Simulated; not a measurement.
# Minibands of GaN/AlN superlattices, part 3 of 4

Aim: gap, minibands and decay constants of GaN/AlN superlattices of several periods. The crystals are GaN zinc blende(111) and AlN zinc blende(111), on a common net of side 3.111 Å (-3.3 % and +0.0 % against typed lattice constants near PBE's). Layer spacings come from each crystal relaxed along the normal on that net, and the joins take the mean spacing. The stacks are then relaxed. The first steps treat the bulk crystals alone. LDA has lattice constants of its own, so the true strain differs.

LDA DFT, plane waves, PAW files (the session's first sound run).

So far, gap on path (eV): step 3 (band edges, strain -0.0331, crystal GaN zinc blende(111)) 2.03; step 5 (band edges, strain -0.0001, crystal AlN zinc blende(111)) 3.14.

## 7. Band edges of the superlattice, atomic layers of each crystal 2×4, k-mesh 12×12×4

The band edges of this cell are searched, off the mesh as well. The next step's energy window follows from its gap.

The input, input.yaml:

```yaml
crystal:
  lattice:
    - [3.111, 0.0, 0.0]
    - [-1.5555, 2.6942050312, 0.0]
    - [0.0, 0.0, 7.5770886828]
  atoms:
    - { symbol: "N", position: [0.0, 0.0, -0.0034362615] }
    - { symbol: Ga, position: [0.3333333333, 0.6666666667, 0.0855055791] }
    - { symbol: "N", position: [0.3333333333, 0.6666666667, 0.3413789465] }
    - { symbol: Al, position: [0.6666666667, 0.3333333333, 0.4203664254] }
    - { symbol: "N", position: [0.6666666667, 0.3333333333, 0.6690177844] }
    - { symbol: Al, position: [0.0, 0.0, 0.7493283564] }
kpoints:
  mp_grid: { grid: [12, 12, 4] }
  band_path: { path: [VBM, CBM], npoints: 24 }
scf:
  occupations: { method: fixed }
  max_iter: 120
hamiltonian:
  xc: lda
output:
  eigenvalues: true
  write_potential: true
  write_density: true
  volumetric_format: npy
  elf: true
```

The run is started by

```bash
$ dft run input.yaml --threads 4 --pin off --max-ram 8192MiB --backend cpu --events-out ev --progress --plain --runs-dir out
```

Numbers of over 12 decimals in the logs are rounded to 6 here.

Output:

```text
[...]
Crystal: 6 atoms, lattice volume = 63.509 Å³
Basis set: ecut = 420 eV, 1249 PW (Γ)
Bands: 23, of which v1, the nominal top of the filled ones, is band 17 counted from 1 (16 counted from 0)
Symmetry: 6 space group operations
[...]
k-points: 69 of 576 (time reversal used)
[...]
SCF iter   1: F=—  HF=-5861.705583 eV  |F-HF|=—  |Δ(HF+E_count)|=         —  Δρ=1.04e-2  dr2=7.96e-2  ethr=1.77e-3  ⟨swp⟩=4.7  Hψ=6548  notcnv=0  defer=264
[...]
SCF iter   8: F=-5861.681300 eV  HF=-5861.681300 eV  |F-HF|=8.42e-10  |Δ(HF+E_count)|=   3.21e-8  Δρ=6.81e-6  dr2=1.64e-8  ethr=2.94e-10  ⟨swp⟩=7.5  Hψ=5963  notcnv=0
SCF 1 converged in 8 iterations: F = -5861.681300 eV  dr2 = 1.64e-8
[...]
SCF converged after 8 iterations
Free energy (F): -5861.681300 eV
[...]
Internal energy: -5861.681300 eV  (E = F + TS)
E sigma→0 (E₀):  -5861.681300 eV
Fermi energy:    8.030477 eV
[...]
--- Band table (eV; the first three rows and the last of 69) ---
  k-point 0: bands = [... 13 lower, 7.2537, 7.8400, 8.0305, 8.0305, 11.2101, 13.7412, 14.3413, 17.2874, ... 2 higher]
  k-point 1: bands = [... 13 lower, 7.2956, 7.2956, 8.0134, 8.0134, 11.6937, 13.4580, 14.3689, 17.2093, ... 2 higher]
  k-point 2: bands = [... 13 lower, 7.3319, 7.3319, 7.9949, 7.9949, 12.3446, 12.9690, 14.3856, 17.1575, ... 2 higher]
  k-point 68: bands = [... 13 lower, 4.7460, 5.7800, 5.8516, 5.9261, 13.9950, 14.3614, 14.3655, 16.0822, ... 2 higher]
```

Run time: 12 s. Hardware: 4 threads of Arm Neoverse N1, shared host; peak memory 0.43 GiB.

This step gave:

```
gap on the k-mesh : 3.044 eV
gap on path       : 3.044 eV, by band count; negative where bands overlap
```

Electronic bands along the path, in eV, zero at the Fermi level (highest filled level under fixed occupations); v1 is the highest filled band, c1 the lowest empty one:

| point | v4 | v3 | v2 | v1 | c1 | c2 | c3 | c4 |
| --- | --- | --- | --- | --- | --- | --- | --- | --- |
| VBM | -0.78 | -0.19 | 0.00 | 0.00 | 3.18 | 5.71 | 6.31 | 9.26 |
| halfway | -1.79 | -1.04 | -0.68 | -0.62 | 5.10 | 5.48 | 7.41 | 7.98 |
| CBM | -2.16 | -1.94 | -1.41 | -1.22 | 3.04 | 6.44 | 6.66 | 7.14 |

Electrostatic potential energy in the ca plane at fractional y = 0.000, with atoms of N and Al within 0.2 Å of it. With pseudopotentials it is smooth inside the atoms' cores, unlike the true potential.

Ten even steps from '_' (-34 eV) to '@' (13 eV), each cell a mean:
```
__--%%@@@@@@@@@@@@@@@@@@%%##++####++##++__
**%%@@@@@@@@@@@@@@@@@@@@@@%%**++++**%%@@##
%%%%%%%%@@@@@@%%%%%%%%@@@@@@%%%%%%%%@@@@@@
%%****%%@@@@@@%%####%%@@@@@@@@@@@@@@@@@@@@
%%####%%@@@@@@%%####%%@@@@@@@@@@@@@@@@@@@@
%%%%%%@@@@@@@@@@%%%%%%@@@@@@%%****##@@@@@@
::**@@@@@@@@@@@@@@@@@@@@@@##++****++####--
__..%%@@@@@@@@@@@@@@@@@@%%**++%%%%****==__
```
Columns run along c (7.6 Å; values clipped at the 3rd and 97th percentile), rows up along a (3.1 Å). Atoms in or near the plane, at fractional coordinates: N at (0.00, 0.00), Al at (0.75, 0.00).

Valence density in the ca plane at fractional y = 0.000, with atoms of N and Al within 0.2 Å of it. It is the smooth field of the valence electrons, not physical close to the nuclei.

Ten steps, logarithmic in the rise over the least value, from '_' (0.0 e/Å³) to '@' (3.5 e/Å³), each cell a mean:
```
@@%%**--..__........__..::::::....--++##@@
##**++--..::::----::....::--==------==++##
++++==--::--==++++==--::--==++++--::::--==
==++++==--==++****==----==++++++==::....--
==++====--==++**++==----==++++++--::..::--
**++==--::::--====--::::--======------==++
@@##++--......::::::....::----::::--++##%%
@@@@**--..____......____..::..____--**%%@@
```
Columns run along c (7.6 Å), rows up along a (3.1 Å). Atoms in or near the plane, at fractional coordinates: N at (0.00, 0.00), Al at (0.75, 0.00).

ELF in the ca plane at fractional y = 0.000, with atoms of N and Al within 0.2 Å of it. It is the smooth field of the valence electrons, not physical close to the nuclei.

Ten even steps from '_' (0.02) to '@' (0.86), each cell a mean:
```
++%%##--________..______....______::@@@@**
@@%%++::__..::====--....::==++==..::**%%%%
++--::....==**%%%%**::::==##%%%%++....--++
::::::::::++%%@@@@##::::++##%%%%**::____..
::::::::::++%%@@@@##::::++##%%%%++::__..::
##**--....::==****==....--**####--..--**##
%%@@##::____....::..____::--::____::%%@@%%
..####--________________..________--@@@@==
```
Columns run along c (7.6 Å), rows up along a (3.1 Å). Atoms in or near the plane, at fractional coordinates: N at (0.00, 0.00), Al at (0.75, 0.00).

The searched edges give 3.04 eV, as on the mesh.

## 8. Minibands and complex bands along the stacking, atomic layers of each crystal 2×4, k-mesh 12×12×4

This step: LDA DFT, plane waves, PAW files; complex bands by layer matching along the plane's normal.

The whole cell is now the period, so open channels are minibands and Im kz is the decay through the stack.

Changes to input.yaml since step 7:

```diff
@@ -14,3 +14,2 @@
   mp_grid: { grid: [12, 12, 4] }
-  band_path: { path: [VBM, CBM], npoints: 24 }
 scf:
@@ -22,5 +21,6 @@
   eigenvalues: true
-  write_potential: true
-  write_density: true
-  volumetric_format: npy
-  elf: true
+  transmission:
+    leads: [[0, 0]]
+    kpoints: [[0.0, 0.0], [0.0, -0.5]]
+    e_range: [-1.5, 4.54]
+    de: 0.09
```

Output:

```text
[...]
Crystal: 6 atoms, lattice volume = 63.509 Å³
Basis set: ecut = 420 eV, 1249 PW (Γ)
Bands: 23, of which v1, the nominal top of the filled ones, is band 17 counted from 1 (16 counted from 0)
Symmetry: 6 space group operations
[...]
k-points: 69 of 576 (time reversal used)
[...]
SCF iter   1: F=—  HF=-5861.705583 eV  |F-HF|=—  |Δ(HF+E_count)|=         —  Δρ=1.04e-2  dr2=7.96e-2  ethr=1.77e-3  ⟨swp⟩=4.7  Hψ=6548  notcnv=0  defer=264
[...]
SCF iter   8: F=-5861.681300 eV  HF=-5861.681300 eV  |F-HF|=8.42e-10  |Δ(HF+E_count)|=   3.21e-8  Δρ=6.81e-6  dr2=1.64e-8  ethr=2.94e-10  ⟨swp⟩=7.5  Hψ=5963  notcnv=0
SCF 1 converged in 8 iterations: F = -5861.681300 eV  dr2 = 1.64e-8
[...]
transmission: 10 of 20 steps passed
transmission: 20 of 20 steps passed
SCF converged after 8 iterations
Free energy (F): -5861.681300 eV
[...]
Internal energy: -5861.681300 eV  (E = F + TS)
E sigma→0 (E₀):  -5861.681300 eV
Fermi energy:    8.030477 eV
[...]
--- Band table (eV; the first three rows and the last of 69) ---
  k-point 0: bands = [... 13 lower, 7.2537, 7.8400, 8.0305, 8.0305, 11.2101, 13.7412, 14.3413, 17.2874, ... 2 higher]
  k-point 1: bands = [... 13 lower, 7.2956, 7.2956, 8.0134, 8.0134, 11.6937, 13.4580, 14.3689, 17.2093, ... 2 higher]
  k-point 2: bands = [... 13 lower, 7.3319, 7.3319, 7.9949, 7.9949, 12.3446, 12.9690, 14.3856, 17.1575, ... 2 higher]
  k-point 68: bands = [... 13 lower, 4.7460, 5.7800, 5.8516, 5.9261, 13.9950, 14.3614, 14.3655, 16.0822, ... 2 higher]
--- Transmission ---
  basis      : 73 plane waves across, 10 finite elements along
  points     : 2, as listed
  energies   : 68 from -1.500000 to 4.530000 eV about the Fermi level, 0.090000 eV apart; the leads are filled to 1.522241 eV, and channels, transmission and decay are at 1.560000 eV
  crystal 0  : N3Al2Ga1, at the sites [0, 0], period 7.5771 Å: whole cells are its period
    offset         : up to 0.0000 Å between an atom of the period and one for which it stands
    channels       : 0.000000e0 a spin
    conductance    : none, the energies end too early or step too widely for 300 K: set another output.transmission.e_range or a lower de, or, where they end at an eighth of basis.ecutwfc, a higher one
    slowest decay  : 0.2310 /Å at (0.0000, 0.0000)
```

It took 8.3 s on 4 threads; peak memory 0.42 GiB.

This step gave:

```yaml
decay_constant_at_the_filling_level_zone_centre: 0.2310 Å⁻¹
decay_constant_at_the_filling_level_slowest_listed_point: 0.231 Å⁻¹
```

Lower lead, k parallel (0, 0); values up to 1.5 1/Å, a degenerate pair printed once or twice; energies at which all values exceed this have no row. Im kz of the slowest decaying states against energy, zero at the highest filled level on the SCF mesh:

| energy (eV) | decay 1 (Å⁻¹) | decay 2 (Å⁻¹) | decay 3 (Å⁻¹) | decay 4 (Å⁻¹) |
| --- | --- | --- | --- | --- |
| -1.5000 | 0.756 | - | - | - |
| -1.2300 | 0.535 | - | - | - |
| -0.9600 | 0.116 | - | - | - |
| -0.7800 | 0.0412 | 1.49 | - | - |
| -0.5100 | 0.333 | 1.47 | - | - |
| -0.2400 | 0.363 | 1.45 | - | - |
| 0.0300 | 0.111 | 0.230 | 1.43 | - |
| 0.2100 | 0.145 | 0.470 | 1.42 | - |
| 0.4800 | 0.180 | 0.608 | 1.40 | 1.50 |
| 0.7500 | 0.203 | 0.689 | 1.38 | 1.48 |
| 1.0200 | 0.219 | 0.745 | 1.36 | 1.47 |
| 1.2900 | 0.228 | 0.787 | 1.34 | 1.45 |
| 1.4700 | 0.231 | 0.809 | 1.32 | 1.44 |
| 1.7400 | 0.230 | 0.837 | 1.30 | 1.42 |
| 2.0100 | 0.223 | 0.858 | 1.28 | 1.40 |
| 2.2800 | 0.209 | 0.874 | 1.26 | 1.39 |
| 2.4600 | 0.195 | 0.883 | 1.25 | 1.37 |
| 2.7300 | 0.164 | 0.894 | 1.23 | 1.35 |
| 3.0000 | 0.110 | 0.902 | 1.22 | 1.33 |
| 3.2700 | 0.907 | 1.20 | 1.31 | 1.37 |
| 3.5400 | 0.910 | 1.19 | 1.29 | 1.36 |
| 3.7200 | 0.911 | 1.18 | 1.28 | 1.36 |
| 3.9900 | 0.911 | 1.17 | 1.25 | 1.35 |
| 4.2600 | 0.910 | 1.17 | 1.23 | 1.37 |
| 4.5300 | 0.0686 | 0.907 | 1.19 | 1.21 |

Lower lead, k parallel (0, -0.5); values up to 1.5 1/Å, a degenerate pair printed once or twice; energies at which all values exceed this have no row. The Im kz of the slowest decaying states by energy, zero at the highest filled level on the SCF mesh:

| energy (eV) | decay 1 (Å⁻¹) | decay 2 (Å⁻¹) | decay 3 (Å⁻¹) | decay 4 (Å⁻¹) |
| --- | --- | --- | --- | --- |
| -1.500 | 0.275 | 1.34 | - | - |
| -0.960 | 0.322 | 1.27 | - | - |
| -0.510 | 0.196 | 0.328 | 0.345 | 1.22 |
| 0.030 | 0.288 | 0.357 | 0.480 | 1.16 |
| 0.480 | 0.335 | 0.357 | 0.555 | 1.11 |
| 1.020 | 0.345 | 0.372 | 0.616 | 1.05 |
| 1.470 | 0.324 | 0.391 | 0.650 | 0.996 |
| 2.010 | 0.282 | 0.404 | 0.680 | 0.934 |
| 2.460 | 0.225 | 0.407 | 0.696 | 0.881 |
| 3.000 | 0.0660 | 0.402 | 0.707 | 0.818 |
| 3.540 | 0.388 | 0.712 | 0.755 | - |
| 3.990 | 0.368 | 0.702 | 0.711 | - |
| 4.530 | 0.0298 | 0.334 | 0.640 | 0.705 |

At the listed wavevectors the last open channel is at -0.24 eV and the next at +3.09 eV on the grid. At +1.56 eV, the grid energy nearest the filling level (the middle of the gap on the SCF mesh), the slowest state at the listed wavevectors decays with κ = 0.231 Å⁻¹, its amplitude falling by e over 4.3 Å.

## 9. Relaxation, stack GaN 4 / AlN 2, atomic layers of each crystal 4×2

This step: LDA DFT, plane waves, PAW files.

System of this step: GaN (4) / AlN (2). The cell holds 6 atoms: 3 N, 2 Ga and 1 Al. Cell: a = 3.111 Å, b = 3.111 Å, c = 7.669 Å, α = 90.0°, β = 90.0°, γ = 120.0°. Regions: 0: GaN, 4 atoms (2 N and 2 Ga); 1: AlN, 2 atoms (1 N and 1 Al). The structure's axis is c.

The stack is relaxed at a fixed cell, since the spacings at the joins were only estimated. The total length stays as laid.

The input, input.yaml:

```yaml
crystal:
  lattice:
    - [3.111, 0.0, 0.0]
    - [-1.5555, 2.6942050312, 0.0]
    - [0.0, 0.0, 7.6694233062]
  atoms:
    - { symbol: "N", position: [0.0, 0.0, 0.0] }
    - { symbol: Ga, position: [0.3333333333, 0.6666666667, 0.0863348642] }
    - { symbol: "N", position: [0.3333333333, 0.6666666667, 0.3373464392] }
    - { symbol: Ga, position: [0.6666666667, 0.3333333333, 0.4236813035] }
    - { symbol: "N", position: [0.6666666667, 0.3333333333, 0.6719833161] }
    - { symbol: Al, position: [0.0, 0.0, 0.7516979873] }
kpoints:
  mp_grid: { grid: [12, 12, 4] }
scf:
  occupations: { method: fixed }
  max_iter: 120
hamiltonian:
  xc: lda
output:
  eigenvalues: false
  forces: true
relax:
  f_tol: 0.02
  max_steps: 40
```

Output:

```text
[...]
Crystal: 6 atoms, lattice volume = 64.283 Å³
Basis set: ecut = 420 eV, 1249 PW (Γ)
Bands: 28, of which v1, the nominal top of the filled ones, is band 22 counted from 1 (21 counted from 0)
Symmetry: 6 space group operations
[...]
k-points: 69 of 576 (time reversal used)
[...]
SCF iter   1: F=—  HF=-9053.962893 eV  |F-HF|=—  |Δ(HF+E_count)|=         —  Δρ=1.16e-2  dr2=9.00e-2  ethr=1.77e-3  ⟨swp⟩=4.8  Hψ=7116  notcnv=0  defer=270
[...]
SCF iter   6: F=-9053.935512 eV  HF=-9053.935512 eV  |F-HF|=4.03e-7  |Δ(HF+E_count)|=   5.07e-6  Δρ=2.30e-5  dr2=4.38e-7  ethr=2.27e-8  ⟨swp⟩=4.0  Hψ=6599  notcnv=0
SCF 1 converged in 6 iterations: F = -9053.935512 eV  dr2 = 4.38e-7
[...]
relax step   1: F+E_penalty+E_count = -9053.93551158 eV  Δ(F+E_penalty+E_count) = +0.000e0 eV  max|allowed force component| = 6.619e-1 eV/Å  Δτ_max = 0.0000 Å  (6 SCF iters, dr2 threshold 1.00e-5 eV, accepted)
[...]
SCF iter   4: F=-9053.948786 eV  HF=-9053.948789 eV  |F-HF|=3.48e-6  |Δ(HF+E_count)|=   9.45e-6  Δρ=6.54e-5  dr2=4.80e-6  ethr=6.22e-8  ⟨swp⟩=4.0  Hψ=6538  notcnv=0
SCF 2 converged in 4 iterations: F = -9053.948786 eV  dr2 = 4.80e-6
relax step   2: F+E_penalty+E_count = -9053.94878551 eV  Δ(F+E_penalty+E_count) = -1.327e-2 eV  max|allowed force component| = 3.166e-1 eV/Å  Δτ_max = 0.0153 Å  (4 SCF iters, dr2 threshold 2.74e-5 eV, accepted)
SCF iter   1: F=—  HF=-9053.954165 eV  |F-HF|=—  |Δ(HF+E_count)|=         —  Δρ=1.71e-3  dr2=2.97e-3  ethr=6.02e-5  ⟨swp⟩=3.1  Hψ=4659  notcnv=0  defer=138
[...]
SCF iter   5: F=-9053.953247 eV  HF=-9053.953250 eV  |F-HF|=2.73e-6  |Δ(HF+E_count)|=   1.77e-6  Δρ=4.40e-5  dr2=1.58e-6  ethr=1.42e-8  ⟨swp⟩=4.0  Hψ=6548  notcnv=0
SCF 3 converged in 5 iterations: F = -9053.953247 eV  dr2 = 1.58e-6
relax step   3: F+E_penalty+E_count = -9053.95324688 eV  Δ(F+E_penalty+E_count) = -4.461e-3 eV  max|allowed force component| = 1.381e-2 eV/Å  Δτ_max = 0.0134 Å  (5 SCF iters, dr2 threshold 6.26e-6 eV, accepted)
[...]
SCF iter   4: F=-9053.953249 eV  HF=-9053.953249 eV  |F-HF|=4.72e-8  |Δ(HF+E_count)|=   5.37e-8  Δρ=6.85e-6  dr2=5.23e-8  ethr=2.27e-10  ⟨swp⟩=4.0  Hψ=6043  notcnv=0
SCF 4 converged in 4 iterations: F = -9053.953249 eV  dr2 = 5.23e-8
relax step   4: F+E_penalty+E_count = -9053.95324855 eV  Δ(F+E_penalty+E_count) = -1.669e-6 eV  max|allowed force component| = 1.444e-2 eV/Å  Δτ_max = 0.0000 Å  (4 SCF iters, accepted)
SCF converged after 4 iterations
Free energy (F): -9053.953249 eV
[...]
Internal energy: -9053.953249 eV  (E = F + TS)
E sigma→0 (E₀):  -9053.953249 eV
Fermi energy:    9.124073 eV
[...]
--- Forces (eV/Å), atoms counted from 1 ---
  atom   1  N      0.00000000    -0.00000000     0.00859164
  atom   2  Ga     0.00000000     0.00000000    -0.00669531
  atom   3  N      0.00000000    -0.00000000     0.00371920
  atom   4  Ga     0.00000000     0.00000000    -0.00409787
  atom   5  N      0.00000000    -0.00000000     0.01291332
  atom   6  Al     0.00000000     0.00000000    -0.01444338
  max |Σ_I F_I| component: 1.24e-5 eV/Å
--- Relaxed structure (4 steps of the walk, 4 accepted, 0 SCFs on fresh bases) ---
  F+E_penalty+E_count = -9053.95324855 eV   max|allowed force component| = 1.444e-2 eV/Å
  atoms:
    - { symbol: N, position: [-7.495799069302284e-19, 0, -0.00237179] }
    - { symbol: Ga, position: [0.333333, 0.666667, 0.085122] }
    - { symbol: N, position: [0.333333, 0.666667, 0.336188] }
    - { symbol: Ga, position: [0.666667, 0.333333, 0.422929] }
    - { symbol: N, position: [0.666667, 0.333333, 0.675724] }
    - { symbol: Al, position: [5.544102925311917e-19, 0, 0.753452] }
[...]
```

Wall time 13 s (4 threads); peak memory 0.4 GiB.

The steps of the relaxation:

| step | energy less that of the first step (eV) | largest force component (eV/Å) |
| --- | --- | --- |
| 1 | 0.0000 | 0.6619 |
| 2 | -0.0133 | 0.3166 |
| 3 | -0.0177 | 0.0138 |
| 4 | -0.0177 | 0.0144 |

Forces are held to the 6 operations that the run works with; a distortion that breaks them can't arise in this run.

The atoms that moved most (Å):

| atom | dx | dy | dz | length |
| --- | --- | --- | --- | --- |
| N5 | 0.000 | 0.000 | 0.029 | 0.029 |
| N1 | 0.000 | 0.000 | -0.018 | 0.018 |
| Al6 | 0.000 | 0.000 | 0.013 | 0.013 |
| Ga2 | 0.000 | 0.000 | -0.009 | 0.009 |
| N3 | 0.000 | 0.000 | -0.009 | 0.009 |
| Ga4 | 0.000 | 0.000 | -0.006 | 0.006 |

Final coordinates:

```xyz
6
Lattice="3.1110 0.0000 0.0000 -1.5555 2.6942 0.0000 0.0000 0.0000 7.6694" Properties=species:S:1:pos:R:3 pbc="T T T"
N     0.0000    0.0000   -0.0182
Ga    0.0000    1.7961    0.6528
N     0.0000    1.7961    2.5784
Ga    1.5555    0.8981    3.2436
N     1.5555    0.8981    5.1824
Al    0.0000    0.0000    5.7785
```

Numbers from this step:

```
free energy  : -9053.9532 eV
Fermi energy : 9.124 eV
```

The largest force component on a free atom ends at 0.014 eV/Å.

## 10. Band edges of the superlattice, atomic layers of each crystal 4×2, k-mesh 12×12×4

Another period, with its own band edges.

The input, input.yaml:

```yaml
crystal:
  lattice:
    - [3.111, 0.0, 0.0]
    - [-1.5555, 2.6942050312, 0.0]
    - [0.0, 0.0, 7.6694233062]
  atoms:
    - { symbol: "N", position: [0.0, 0.0, -0.0023717868] }
    - { symbol: Ga, position: [0.3333333333, 0.6666666667, 0.0851223009] }
    - { symbol: "N", position: [0.3333333333, 0.6666666667, 0.3361877537] }
    - { symbol: Ga, position: [0.6666666667, 0.3333333333, 0.4229290968] }
    - { symbol: "N", position: [0.6666666667, 0.3333333333, 0.6757243185] }
    - { symbol: Al, position: [0.0, 0.0, 0.7534522272] }
kpoints:
  mp_grid: { grid: [12, 12, 4] }
  band_path: { path: [VBM, CBM], npoints: 24 }
scf:
  occupations: { method: fixed }
  max_iter: 120
hamiltonian:
  xc: lda
output:
  eigenvalues: true
  write_potential: true
  write_density: true
  volumetric_format: npy
```

Output:

```text
[...]
Crystal: 6 atoms, lattice volume = 64.283 Å³
Basis set: ecut = 420 eV, 1249 PW (Γ)
Bands: 28, of which v1, the nominal top of the filled ones, is band 22 counted from 1 (21 counted from 0)
Symmetry: 6 space group operations
[...]
k-points: 69 of 576 (time reversal used)
[...]
SCF iter   1: F=—  HF=-9053.981206 eV  |F-HF|=—  |Δ(HF+E_count)|=         —  Δρ=1.17e-2  dr2=9.22e-2  ethr=1.77e-3  ⟨swp⟩=4.8  Hψ=7123  notcnv=0  defer=268
[...]
SCF iter   8: F=-9053.953249 eV  HF=-9053.953249 eV  |F-HF|=1.99e-9  |Δ(HF+E_count)|=   9.55e-8  Δρ=2.92e-6  dr2=5.04e-9  ethr=2.27e-10  ⟨swp⟩=3.2  Hψ=4758  notcnv=0
SCF 1 converged in 8 iterations: F = -9053.953249 eV  dr2 = 5.04e-9
[...]
SCF converged after 8 iterations
Free energy (F): -9053.953249 eV
[...]
Internal energy: -9053.953249 eV  (E = F + TS)
E sigma→0 (E₀):  -9053.953249 eV
Fermi energy:    9.123987 eV
[...]
--- Band table (eV; the first three rows and the last of 69) ---
  k-point 0: bands = [... 18 lower, 8.5497, 8.9374, 9.1240, 9.1240, 11.6892, 14.1791, 14.9193, 17.9439, ... 2 higher]
  k-point 1: bands = [... 18 lower, 8.6026, 8.6026, 9.0854, 9.0854, 12.2321, 13.9148, 14.9128, 17.9723, ... 2 higher]
  k-point 2: bands = [... 18 lower, 8.6622, 8.6622, 9.0379, 9.0379, 12.9901, 13.3590, 14.9066, 17.9948, ... 2 higher]
  k-point 68: bands = [... 18 lower, 5.6284, 6.6003, 6.6797, 6.7679, 15.2654, 15.2758, 15.7121, 16.9454, ... 2 higher]
```

Run time: 13 s. Hardware: 4 threads; peak memory 0.38 GiB.

This step gave:

```yaml
gap_on_the_k_mesh: 2.565 eV
gap_on_path: 2.565 eV, by band count; negative where bands overlap
edge_places_on_path: 0, 0 1/A along the path
```

Levels at VBM (eV): -5.81, -5.09, -1.13, -1.13, -0.57, -0.57, -0.19, 0.00, 0.00, 2.57, 5.06, 5.80.

The searched edges give 2.57 eV, as on the mesh.

For the gap on path, step 7 gave 3.04 eV; this run, with GaN (4) / AlN (2) and atomic layers of each crystal 4×2, gives 2.57 eV.

[end of part 3 of 4]

[Logs are printed without paths, hosts, clocks, repeated set-up lines and the standing remarks that a program may print on its own settings, such as how far it seeks lower states.]

[Hosts, paths, dates, database ids (printed as entryN), source tags and the programs' standing remarks are cut or masked in the printed files.]
